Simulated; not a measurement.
# YC (built on the sites of a database entry of ScC): vibrational entropy S against temperature, fitted and tested on a withheld row

System: YC (built on the sites of a database entry of ScC), 1 Y and 1 C in the cell, space group Fm-3m. Cell as run: a = 3.559, b = 3.559, c = 3.559 Å, angles 60.0, 60.0, 60.0°, 2 atoms. From the study “YC (built on the sites of a database entry of ScC): from the cell to its phonons”.

Method: DFT PBEsol, scalar-relativistic, plane waves, PseudoDojo norm-conserving pseudopotentials. Settings shared by all rows: cutoff 1115.67 eV, 12×12×12 k-mesh, 4×4×4 q-mesh, Methfessel-Paxton occupations, smearing width 0.15 eV. The program's warnings: eigensolver not converged. The phonon runs are without spin polarisation, although the cell has an odd electron count. A phonon run warned that its eigensolver left some bands unconverged in a pass. The starting cell was built on a prototype and not taken from a measurement, so the phase need not exist. These are harmonic frequencies at zero temperature: anharmonic shifts, linewidths and thermal expansion are left out.

Harmonic thermodynamic functions per atom, from the density of states. Interpolated from a 4×4×4 q mesh.

Computed values, one withheld:

```tsv
temperature (K)	vibrational entropy S (J/mol-atom/K)
0	0.00
50	1.11
100	5.65
200	16.10
300	24.46
400	30.97
500	36.21
600	40.58
700	?
800	47.58
900	50.47
1000	53.06
```

**Question.** Fit the rows given and predict the vibrational entropy S at temperature = 700 K.

**Law.** At high temperature the harmonic entropy is S = 3R [ln(T/θ₀) + 1] + b/T², with kθ₀ the geometric mean of ħω, so S − 3R ln T is a straight line in 1/T² (3R = 24.943 J/(mol K), T in K). Only rows from 300 K up are used. In symbols, S − 3R ln T = c0 + c1 (10⁴/T²), with vibrational entropy S in J/mol-atom/K.

**Fit.** Least squares on 7 rows: the means are 0.0399084 for 10⁴/T² and -118.811 for S − 3R ln T; the sums about the means are Sxx = 0.00797109 and Sxy = 0.112925. So c1 = Sxy/Sxx = 14.1669 and c0 = -118.811 − c1 × 0.0399084 = -119.377.

```tsv
temperature (K)	10⁴/T²	S − 3R ln T	computed	fit	computed − fit
300	0.11111	-117.8117	24.46	24.469	-0.009
400	0.0625	-118.4775	30.97	30.956	0.014
500	0.04	-118.8035	36.21	36.203	0.007
600	0.027778	-118.9812	40.58	40.578	0.002
800	0.015625	-119.1569	47.58	47.581	-0.001
900	0.012346	-119.2049	50.47	50.473	-0.003
1000	0.01	-119.2429	53.06	53.068	-0.008
```

The intercept is 3R (1 − ln θ₀), so θ₀ = exp(1 − c0/3R) = 326 K, or 226 cm⁻¹.

**Prediction.** At temperature = 700 K, 10⁴/T² = 0.020408, the fit gives S − 3R ln T = -119.0879, so the law predicts 44.318 J/mol-atom/K. The computed value is 44.32 J/mol-atom/K, within one unit of its last digit of the prediction. The row lies between fitted rows, so this is an interpolation.

Cost of the run (DFPT phonons, PBEsol, YC, 2 atoms, k-mesh 12×12×12, cutoff 1115.7 eV, q-mesh 4×4×4): 11 min of wall time on 4 threads of Arm Neoverse N1, shared host.

[Logs are printed without paths, hosts, clocks, repeated set-up lines and the standing remarks that a program may print on its own settings, such as how far it seeks lower states.]

[Hosts, paths, dates, database ids (printed as entryN), source tags and the programs' standing remarks are cut or masked in the printed files.]
